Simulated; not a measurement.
# NbB2/SiC/Mg: conductance against the thickness of the layer, part 5 of 6

How fast does the current through NbB2/SiC/Mg fall with each added layer? The lower electrode is NbB2 AlB2(0001), the upper one Mg hcp(0001); the barrier is SiC wurtzite(0001) (whole bilayers). In the first transport cell, after relaxation, the nearest pair of electrode and barrier is Nb–C at 2.17 Å, along the normal, at the lower face and Mg–Si at 2.92 Å, at a slant, at the upper one. All share a net of side 3.09 Å, which strains the lower electrode by -0.6 %, the upper one by -3.1 % and the barrier by +0.0 %, against typed lattice constants near PBE's. The first steps treat the bulk electrodes alone.

PBE DFT, plane waves, PAW files (the session's first sound run).

So far, transmission at the Fermi level (a spin, zone mean): step 5 (transmission over a wide range of energy) 0.00880; step 6 (conductance, atomic planes in the barrier 4, gap between the electrodes 7.63 Å) 0.141; step 7 (conductance, 41 atoms) 0.0136. Also channels of the lower lead: step 5 1.41; step 7 1.34.

**8. Conductance, atomic planes in the barrier 12, gap between the electrodes 17.78 Å**

Level of this step: PBE DFT, plane waves, PAW files; ballistic transmission by layer matching between semi-infinite leads.

System of this step: NbB2/SiC/Mg. The cell holds 45 atoms: 8 Nb, 14 B, 6 C, 6 Si and 11 Mg. Its edges and angles: a = 3.090 Å, b = 3.090 Å, c = 81.330 Å, α = 90.0°, β = 90.0°, γ = 120.0°. Regions: left electrode, 22 atoms (8 Nb and 14 B); barrier, 12 atoms (6 C and 6 Si); right electrode, 11 atoms (11 Mg). Vacuum lies along c.

Barrier layers are added or taken out in the middle, and the relaxed faces stay.

Contents of input.yaml:

```yaml
crystal:
  lattice:
    - [3.09, 0.0, 0.0]
    - [-1.545, 2.6760184977, 0.0]
    - [0.0, 0.0, 81.3297001148]
  atoms:
    - { symbol: Nb, position: [0.0, 0.0, 0.0860694186] }
    - { symbol: B, position: [0.33333333, 0.66666667, 0.1066528168] }
    - { symbol: B, position: [0.66666667, 0.33333333, 0.1066528168] }
    - { symbol: Nb, position: [0.0, 0.0, 0.127236215] }
    - { symbol: B, position: [0.33333333, 0.66666667, 0.1478196132] }
    - { symbol: B, position: [0.66666667, 0.33333333, 0.1478196132] }
    - { symbol: Nb, position: [0.0, 0.0, 0.1684030114] }
    - { symbol: B, position: [0.33333333, 0.66666667, 0.1889864097] }
    - { symbol: B, position: [0.66666667, 0.33333333, 0.1889864097] }
    - { symbol: Nb, position: [0.0, 0.0, 0.2095698079] }
    - { symbol: B, position: [0.33333333, 0.66666667, 0.2301532061] }
    - { symbol: B, position: [0.66666667, 0.33333333, 0.2301532061] }
    - { symbol: Nb, position: [0.0, 0.0, 0.2507366043] }
    - { symbol: B, position: [0.33333333, 0.66666667, 0.2713200026] }
    - { symbol: B, position: [0.66666667, 0.33333333, 0.2713200026] }
    - { symbol: Nb, position: [0.0, 0.0, 0.2919034008] }
    - { symbol: B, position: [0.33333333, 0.66666667, 0.312486799] }
    - { symbol: B, position: [0.66666667, 0.33333333, 0.312486799] }
    - { symbol: Nb, position: [0.0, 0.0, 0.3330701972] }
    - { symbol: B, position: [0.33333333, 0.66666667, 0.3536535955] }
    - { symbol: B, position: [0.66666667, 0.33333333, 0.3536535955] }
    - { symbol: Nb, position: [0.0, 0.0, 0.3733889855] }
    - { symbol: C, position: [0.0, 0.0, 0.4000724943] }
    - { symbol: Si, position: [0.33333333, 0.66666667, 0.4071776974] }
    - { symbol: C, position: [0.33333333, 0.66666667, 0.4310931684] }
    - { symbol: Si, position: [0.0, 0.0, 0.4384707256] }
    - { symbol: C, position: [0.0, 0.0, 0.4622354238] }
    - { symbol: Si, position: [0.33333333, 0.66666667, 0.4696535593] }
    - { symbol: C, position: [0.33333333, 0.66666667, 0.493446898] }
    - { symbol: Si, position: [0.0, 0.0, 0.5008244553] }
    - { symbol: C, position: [0.0, 0.0, 0.5245891534] }
    - { symbol: Si, position: [0.33333333, 0.66666667, 0.5320072889] }
    - { symbol: C, position: [0.33333333, 0.66666667, 0.5558006277] }
    - { symbol: Si, position: [0.0, 0.0, 0.5635774408] }
    - { symbol: Mg, position: [0.33333333, 0.66666667, 0.5919668469] }
    - { symbol: Mg, position: [0.0, 0.0, 0.6242934826] }
    - { symbol: Mg, position: [0.33333333, 0.66666667, 0.6564753825] }
    - { symbol: Mg, position: [0.0, 0.0, 0.6886572823] }
    - { symbol: Mg, position: [0.33333333, 0.66666667, 0.7208391822] }
    - { symbol: Mg, position: [0.0, 0.0, 0.7530210821] }
    - { symbol: Mg, position: [0.33333333, 0.66666667, 0.785202982] }
    - { symbol: Mg, position: [0.0, 0.0, 0.8173848818] }
    - { symbol: Mg, position: [0.33333333, 0.66666667, 0.8495667817] }
    - { symbol: Mg, position: [0.0, 0.0, 0.8817486816] }
    - { symbol: Mg, position: [0.33333333, 0.66666667, 0.9139305814] }
kpoints:
  mp_grid: { grid: [12, 12, 1] }
scf:
  occupations: { method: fermi_dirac, width: 0.1 }
  max_iter: 150
hamiltonian:
  xc: pbe
output:
  transmission:
    kmesh: [30, 30]
    e_range: [-0.26, 0.27]
    de: 0.0375
    leads: [[9, 12], [39, 41]]
```

On the command line:

```console
> dft run input.yaml --threads 4 --pin off --max-ram 10240MiB --backend cpu --events-out ev --progress --plain --runs-dir out
```

Numbers of over 12 decimals in the logs are rounded to 6 here.

The log of the run:

```text
[...]
Crystal: 45 atoms, lattice volume = 672.507 Å³
Basis set: ecut = 420 eV, 13075 PW (Γ)
Bands: 197, of which v1, the nominal top of the filled ones, is band 152 counted from 1 (151 counted from 0)
Symmetry: 6 space group operations
[...]
k-points: 19 of 144 (time reversal used)
[...]
channels       : 1.338889e0 a spin
[...]
slowest decay  : 0.0364 /Å at (0.3333, 0.3333)
[...]
filled         : 29.5 meV under the level at which it is neutral
    channels       : 8.411111e-1 a spin
[...]
slowest decay  : 0.0110 /Å at (0.3000, 0.0333)
  junction   : crystal 0 to crystal 1, 20.13 to 58.01 Å
    transmission   : 6.166582e-4 a spin
[...]
resistance     : 1.8786e0 Ω µm² beyond half of each lead's own
[key lines of the parts left out:]
SCF converged after 11 iterations
Free energy (F): -65098.448482 eV
Fermi energy:    9.299342 eV
```

Elapsed: 4 min, on 4 threads of Arm Neoverse V2, shared host; peak memory 3.8 GiB.

G = 5.3e11 S/m² (1/G = 1.88 Ω µm²), 0.044 times the step before of this kind. The largest error estimate is 36 %, from the mesh across the current. In the worse lead the potential repeats within 14 meV, which the program lets pass, though it still puts 29 % of error on the junction's conductance through them.

**9. The series together**

Times are for 4 threads of Arm Neoverse V2, shared host. The series side by side:

| no. | gap between the electrodes (Å) | junction conductance (S/m²) | resistance-area product beyond the leads (Ω um²) | time | memory (GiB) |
| --- | --- | --- | --- | --- | --- |
| 1 | 7.63 | 1.31e14 | 0.006639 | 3.3 min | 3.0 |
| 2 | 12.71 | 1.20e13 | 0.08257 | 3.8 min | 3.3 |
| 3 | 17.78 | 5.32e11 | 1.879 | 4 min | 3.8 |

The runs together. The transmission, zone mean by energy, zero at the Fermi level:

| energy (eV) | 7.63 | 12.71 | 17.78 |
| --- | --- | --- | --- |
| -0.260 | 0.129 | 0.0201 | 7.1e-4 |
| -0.223 | 0.126 | 0.0161 | 0.00215 |
| -0.185 | 0.137 | 0.0141 | 0.00113 |
| -0.147 | 0.133 | 0.0173 | 8.8e-4 |
| -0.110 | 0.143 | 0.0201 | 7.7e-4 |
| -0.072 | 0.155 | 0.0145 | 8.1e-4 |
| -0.035 | 0.143 | 0.0114 | 4.9e-4 |
| 0.003 | 0.141 | 0.0136 | 6.2e-4 |
| 0.040 | 0.136 | 0.0118 | 3.6e-4 |
| 0.077 | 0.132 | 0.0107 | 3.5e-4 |
| 0.115 | 0.131 | 0.0115 | 3.1e-4 |
| 0.152 | 0.123 | 0.0155 | 4.6e-4 |
| 0.190 | 0.114 | 0.0137 | 3.6e-4 |
| 0.228 | 0.0993 | 0.00983 | 2.3e-4 |
| 0.265 | 0.105 | 0.00824 | 2.4e-4 |

**10. Fit against thickness**

This step: Fit of the logarithm of the conductance against the barrier's thickness, from PBE DFT, plane waves, PAW files.

No new run: the logarithm is fitted against the thickness.

Numbers from this step:

```
decay constant of the conductance : 0.54 Å⁻¹
r.m.s. misfit of ln G             : 0.17
```

From the end points alone, β = ln(1.31e+14 / 5.32e+11) / 10.15 Å = 5.50 / 10.15 Å = 0.54 Å⁻¹.

**11. The same cell, other settings, 41 atoms**

This step: PBE DFT, plane waves, PAW files; ballistic transmission by layer matching between semi-infinite leads; changed: scf.occupations.method = "gaussian", scf.occupations.width = 0.001.

System of this step: NbB2/SiC/Mg. The cell holds 41 atoms: 8 Nb, 14 B, 4 C, 4 Si and 11 Mg. Cell: a = 3.090 Å, b = 3.090 Å, c = 76.258 Å, α = 90.0°, β = 90.0°, γ = 120.0°. Regions: left electrode, 22 atoms (8 Nb and 14 B); barrier, 8 atoms (4 C and 4 Si); right electrode, 11 atoms (11 Mg). Vacuum lies along c.

This run repeats an earlier one, its twin (the spectrum run, 8 atomic planes between the electrodes), with two settings changed (scf.occupations.method, scf.occupations.width; files written aside). It is meant to test how much rests on the smearing. Where the input is shown as a difference, that is against the step before, not the twin.

Contents of input.yaml:

```yaml
crystal:
  lattice:
    - [3.09, 0.0, 0.0]
    - [-1.545, 2.6760184977, 0.0]
    - [0.0, 0.0, 76.2584899797]
  atoms:
    - { symbol: Nb, position: [0.0, 0.0, 0.0917930581] }
    - { symbol: B, position: [0.33333333, 0.66666667, 0.1137452578] }
    - { symbol: B, position: [0.66666667, 0.33333333, 0.1137452578] }
    - { symbol: Nb, position: [0.0, 0.0, 0.1356974576] }
    - { symbol: B, position: [0.33333333, 0.66666667, 0.1576496573] }
    - { symbol: B, position: [0.66666667, 0.33333333, 0.1576496573] }
    - { symbol: Nb, position: [0.0, 0.0, 0.1796018571] }
    - { symbol: B, position: [0.33333333, 0.66666667, 0.2015540568] }
    - { symbol: B, position: [0.66666667, 0.33333333, 0.2015540568] }
    - { symbol: Nb, position: [0.0, 0.0, 0.2235062566] }
    - { symbol: B, position: [0.33333333, 0.66666667, 0.2454584564] }
    - { symbol: B, position: [0.66666667, 0.33333333, 0.2454584564] }
    - { symbol: Nb, position: [0.0, 0.0, 0.2674106561] }
    - { symbol: B, position: [0.33333333, 0.66666667, 0.2893628559] }
    - { symbol: B, position: [0.66666667, 0.33333333, 0.2893628559] }
    - { symbol: Nb, position: [0.0, 0.0, 0.3113150556] }
    - { symbol: B, position: [0.33333333, 0.66666667, 0.3332672554] }
    - { symbol: B, position: [0.66666667, 0.33333333, 0.3332672554] }
    - { symbol: Nb, position: [0.0, 0.0, 0.3552194551] }
    - { symbol: B, position: [0.33333333, 0.66666667, 0.3771716549] }
    - { symbol: B, position: [0.66666667, 0.33333333, 0.3771716549] }
    - { symbol: Nb, position: [0.0, 0.0, 0.3982194537] }
    - { symbol: C, position: [0.0, 0.0, 0.426677423] }
    - { symbol: Si, position: [0.33333333, 0.66666667, 0.434255124] }
    - { symbol: C, position: [0.33333333, 0.66666667, 0.4597609802] }
    - { symbol: Si, position: [0.0, 0.0, 0.467629147] }
    - { symbol: C, position: [0.0, 0.0, 0.492974204] }
    - { symbol: Si, position: [0.33333333, 0.66666667, 0.5008856475] }
    - { symbol: C, position: [0.33333333, 0.66666667, 0.5262612497] }
    - { symbol: Si, position: [0.0, 0.0, 0.534555223] }
    - { symbol: Mg, position: [0.33333333, 0.66666667, 0.5648325323] }
    - { symbol: Mg, position: [0.0, 0.0, 0.5993088979] }
    - { symbol: Mg, position: [0.33333333, 0.66666667, 0.6336309028] }
    - { symbol: Mg, position: [0.0, 0.0, 0.6679529077] }
    - { symbol: Mg, position: [0.33333333, 0.66666667, 0.7022749126] }
    - { symbol: Mg, position: [0.0, 0.0, 0.7365969175] }
    - { symbol: Mg, position: [0.33333333, 0.66666667, 0.7709189224] }
    - { symbol: Mg, position: [0.0, 0.0, 0.8052409273] }
    - { symbol: Mg, position: [0.33333333, 0.66666667, 0.8395629321] }
    - { symbol: Mg, position: [0.0, 0.0, 0.873884937] }
    - { symbol: Mg, position: [0.33333333, 0.66666667, 0.9082069419] }
kpoints:
  mp_grid: { grid: [12, 12, 1] }
scf:
  occupations: { method: gaussian, width: 0.001 }
  max_iter: 150
hamiltonian:
  xc: pbe
output:
  transmission:
    kmesh: [12, 12]
    e_range: [-2.5, 2.5]
    de: 0.1
    leads: [[9, 12], [35, 37]]
  dos: { projected: true, e_range: [-6, 5], de: 0.05 }
  write_potential: true
  write_density: true
  volumetric_format: npy
```

The log of the run:

```text
[...]
Crystal: 41 atoms, lattice volume = 630.574 Å³
Basis set: ecut = 420 eV, 12255 PW (Γ)
Bands: 185, of which v1, the nominal top of the filled ones, is band 144 counted from 1 (143 counted from 0)
Symmetry: 6 space group operations
[...]
k-points: 19 of 144 (time reversal used)
[...]
SCF iter   1: F=—  HF=-63324.538804 eV  |F-HF|=—  |Δ(HF+E_count)|=         —  Δρ=1.14e-2  dr2=3.64e2  ethr=1.77e-3  ⟨swp⟩=13.1  Hψ=22230  notcnv=0  defer=232
[...]
SCF iter  50: F=-63323.910417 eV  HF=-63323.910417 eV  |F-HF|=7.60e-8  |Δ(HF+E_count)|=   1.25e-9  Δρ=5.93e-7  dr2=7.89e-8  ethr=3.47e-11  ⟨swp⟩=26.8  Hψ=29521  notcnv=0
SCF 1 converged in 50 iterations: F = -63323.910417 eV  dr2 = 7.89e-8
[...]
transmission: 132 of 1311 steps passed
transmission: 263 of 1311 steps passed
[...]
transmission: 1311 of 1311 steps passed
[...]
SCF converged after 50 iterations
Free energy (F): -63323.910417 eV
[...]
Internal energy: -63323.910339 eV  (E = F + TS)
E sigma→0 (E₀):  -63323.910378 eV
Entropy (-TS):   -0.000079 eV (-0.002 meV/atom)
Fermi energy:    9.234927 eV
[...]
--- Band table (eV; the first three rows and the last of 19) ---
  k-point 0: bands = [... 140 lower, 8.2792, 8.2792, 8.3560, 8.3560, 8.3845, 8.6265, 8.7814, 8.7814, ... 37 higher]
  k-point 1: bands = [... 140 lower, 8.1705, 8.2475, 8.4803, 8.5222, 8.5687, 8.7333, 8.8343, 8.9222, ... 37 higher]
  k-point 2: bands = [... 140 lower, 8.2701, 8.6529, 8.6855, 8.8048, 8.8792, 9.0102, 9.0721, 9.1528, ... 37 higher]
  k-point 18: bands = [... 140 lower, 9.1897, 9.2065, 9.3048, 9.4364, 9.4739, 9.4821, 9.4922, 9.4935, ... 37 higher]
--- Transmission ---
  basis      : 73 plane waves across, 69 finite elements along
  points     : 19, standing for a mesh of 12 x 12
[...]
channels       : 1.409722e0 a spin
[...]
slowest decay  : 0.0478 /Å at (0.3333, 0.3333)
[...]
channels       : 1.006944e0 a spin
[...]
slowest decay  : 0.0165 /Å at (0.1667, 0.1667)
  junction   : crystal 0 to crystal 1, 20.13 to 52.94 Å
    transmission   : 4.009789e-2 a spin
[...]
```

It took 8 min on 4 threads; peak memory 3.9 GiB.

Numbers from this step:

* free energy: -63323.9104 eV
* Fermi energy: 9.235 eV
* transmission at the Fermi level (a spin, zone mean): 0.04010
* channels of the lower lead: 1.410
* channels of the upper lead: 1.007
* potential step in the lower lead: 22.8 meV
* potential step in the upper lead: 58.2 meV

One spin. Table of transmission, zone mean by energy, zero at the Fermi level:

| energy (eV) | transmission, zone mean |
| --- | --- |
| -2.50 | 0.0375 |
| -2.30 | 0.0410 |
| -2.20 | 0.0308 |
| -2.10 | 0.0356 |
| -2.00 | 0.0142 |
| -1.80 | 0.00644 |
| -1.60 | 0.0292 |
| -1.50 | 0.00579 |
| -1.30 | 0.00798 |
| -1.10 | 0.0473 |
| -0.90 | 0.0154 |
| -0.80 | 0.0110 |
| -0.60 | 0.00928 |
| -0.40 | 0.00677 |
| -0.30 | 0.0330 |
| -0.10 | 0.0174 |
| 0.00 | 0.0401 |
| 0.10 | 0.0214 |
| 0.30 | 0.00592 |
| 0.40 | 0.00336 |
| 0.60 | 0.00319 |
| 0.80 | 0.00432 |
| 0.90 | 0.00376 |
| 1.10 | 0.00448 |
| 1.30 | 0.00549 |
| 1.50 | 0.00508 |
| 1.60 | 0.00790 |
| 1.80 | 0.00406 |
| 2.00 | 0.00536 |
| 2.20 | 0.00697 |
| 2.30 | 0.0369 |
| 2.50 | 0.0300 |

One spin. Open channels, zone mean against energy, zero at the Fermi level:

| energy (eV) | lower lead | upper lead |
| --- | --- | --- |
| -2.50 | 0.646 | 0.840 |
| -2.40 | 0.521 | 0.840 |
| -2.20 | 0.354 | 0.840 |
| -2.10 | 0.229 | 0.840 |
| -2.00 | 0.229 | 0.861 |
| -1.80 | 0.257 | 0.917 |
| -1.70 | 0.257 | 0.917 |
| -1.60 | 0.354 | 0.958 |
| -1.40 | 0.312 | 0.965 |
| -1.30 | 0.479 | 0.965 |
| -1.10 | 0.785 | 1.01 |
| -1.00 | 0.701 | 1.01 |
| -0.90 | 0.743 | 1.01 |
| -0.70 | 0.910 | 0.799 |
| -0.60 | 1.08 | 0.715 |
| -0.50 | 1.03 | 0.812 |
| -0.30 | 1.20 | 0.840 |
| -0.20 | 1.24 | 0.840 |
| -0.10 | 1.24 | 0.840 |
| 0.00 | 1.41 | 1.01 |
| 0.10 | 1.44 | 0.799 |
| 0.20 | 1.40 | 0.924 |
| 0.30 | 1.56 | 1.01 |
| 0.50 | 1.91 | 1.02 |
| 0.60 | 1.87 | 0.854 |
| 0.70 | 2.08 | 1.19 |
| 0.90 | 2.12 | 1.35 |
| 1.00 | 2.08 | 1.35 |
| 1.10 | 1.87 | 1.35 |
| 1.30 | 2.12 | 1.23 |
| 1.40 | 1.99 | 1.19 |
| 1.60 | 1.62 | 1.23 |
| 1.70 | 1.51 | 1.27 |
| 1.80 | 1.56 | 1.19 |
| 2.00 | 1.51 | 1.30 |
| 2.10 | 1.49 | 1.30 |
| 2.20 | 1.81 | 1.26 |
| 2.40 | 2.10 | 1.38 |
| 2.50 | 2.06 | 1.38 |

Transmission over k1 and k2. At 0.0000 eV from the Fermi level; zeros and values more than six decades under the largest are shown at that floor.

log10 of the mean of each cell; the least values stand at a floor. Values, 12 rows by 12 columns:
```
-2.4 -6.4 -1.0 -2.0 -2.0 -1.0 -6.4 -2.4 -6.4 -3.7 -3.7 -6.4
-0.4 -1.0 -6.4 -6.4 -6.4 -6.4 -6.4 -1.0 -0.4 -3.7 -6.4 -3.7
-1.8 -2.0 -6.4 -4.0 -2.2 -2.2 -4.0 -6.4 -2.0 -1.8 -3.7 -3.7
-0.4 -2.0 -6.4 -2.2 -2.5 -3.0 -2.5 -2.2 -6.4 -2.0 -0.4 -6.4
-2.4 -1.0 -6.4 -2.2 -3.0 -3.7 -3.7 -3.0 -2.2 -6.4 -1.0 -2.4
-6.4 -6.4 -6.4 -4.0 -2.5 -3.7 -2.2 -3.7 -2.5 -4.0 -6.4 -6.4
-2.4 -2.4 -1.0 -6.4 -2.2 -3.0 -3.7 -3.7 -3.0 -2.2 -6.4 -1.0
-0.4 -6.4 -0.4 -2.0 -6.4 -2.2 -2.5 -3.0 -2.5 -2.2 -6.4 -2.0
-1.8 -3.7 -3.7 -1.8 -2.0 -6.4 -4.0 -2.2 -2.2 -4.0 -6.4 -2.0
-0.4 -3.7 -6.4 -3.7 -0.4 -1.0 -6.4 -6.4 -6.4 -6.4 -6.4 -1.0
-2.4 -6.4 -3.7 -3.7 -6.4 -2.4 -6.4 -1.0 -2.0 -2.0 -1.0 -6.4
-6.4 -2.4 -0.4 -1.8 -0.4 -2.4 -6.4 -2.4 -0.4 -1.8 -0.4 -2.4
```
Columns: k1 (b1) from -0.5 to 0.417; rows upwards: k2 (b2) from -0.5 to 0.417.

Open channels of the lower lead over k1 and k2. At 0.0000 eV from the Fermi level.

Ten even steps from '0' (0.00) to '9' (5.00):
```
202442022222
220424022202
444444444422
242462642422
224426624422
000466966400
222442662442
222424626424
422444444444
220222042402
222222024420
022422022422
```
Columns: k1 (b1) from -0.5 to 0.417; rows upwards: k2 (b2) from -0.5 to 0.417.

Open channels of the upper lead over k1 and k2. At 0.0000 eV from the Fermi level.

Values, 12 rows by 12 columns:
```
2.00 0.00 1.00 1.00 1.00 1.00 0.00 2.00 0.00 2.00 2.00 0.00
1.00 1.00 1.00 0.00 0.00 0.00 1.00 1.00 1.00 2.00 3.00 2.00
1.00 1.00 0.00 1.00 1.00 1.00 1.00 0.00 1.00 1.00 2.00 2.00
1.00 1.00 0.00 1.00 1.00 1.00 1.00 1.00 0.00 1.00 1.00 0.00
2.00 1.00 0.00 1.00 1.00 1.00 1.00 1.00 1.00 0.00 1.00 2.00
2.00 0.00 1.00 1.00 1.00 1.00 1.00 1.00 1.00 1.00 1.00 0.00
2.00 2.00 1.00 0.00 1.00 1.00 1.00 1.00 1.00 1.00 0.00 1.00
1.00 0.00 1.00 1.00 0.00 1.00 1.00 1.00 1.00 1.00 0.00 1.00
1.00 2.00 2.00 1.00 1.00 0.00 1.00 1.00 1.00 1.00 0.00 1.00
1.00 2.00 3.00 2.00 1.00 1.00 1.00 0.00 0.00 0.00 1.00 1.00
2.00 0.00 2.00 2.00 0.00 2.00 0.00 1.00 1.00 1.00 1.00 0.00
2.00 2.00 1.00 1.00 1.00 2.00 2.00 2.00 1.00 1.00 1.00 2.00
```
Columns: k1 (b1) from -0.5 to 0.417; rows upwards: k2 (b2) from -0.5 to 0.417.

Projected DOS an atom over height of the atomic layer and energy from the Fermi level. Layers: Nb B2 Nb B2 Nb B2 Nb B2 Nb B2 Nb B2 Nb B2 Nb C Si C Si C Si C Si Mg Mg Mg Mg Mg Mg Mg Mg Mg Mg Mg; projections on atoms miss part of the total, and the computed bands can run out at the top of the range; a column is the mean of 3 neighbouring layers, the last of those left over.

Ten even steps from '_' (0.00 states/eV) to '@' (1.12 states/eV), each cell a mean:
```
____________..__________
........::..::..________
**--==--##::::..________
**--++--**..::..________
@@**@@**@@..::..________
**++@@++**____..________
##==**==++____..________
@@==**==++____..____....
##--**==++____..........
##--++--++____..........
##::==::**____........__
**..--..--____..__......
--......::--..........::
..__..__::++..::::::::::
--......--++::--::::::::
==..::..====----::::::::
==::==::++++==--::::::::
++==**==**======..::..::
++++**++++--::::::::::::
++**##**++==----........
--======--::::::........
----------::::::........
```
Columns: height of the atomic layer (Å) from 8.67 to 69.3 (not evenly spaced); rows upwards: energy from the Fermi level (eV) from -6 to 5.

The transmission at the Fermi level, both spins, is 0.0802 against 0.0176 in the twin: a factor of 4.6, at 2.5 times the CPU time.

(Part 5 of 6 ends here.)

[Logs are printed without paths, hosts, clocks, repeated set-up lines and the standing remarks that a program may print on its own settings, such as how far it seeks lower states.]

[Hosts, paths, dates, database ids (printed as entryN), source tags and the programs' standing remarks are cut or masked in the printed files.]
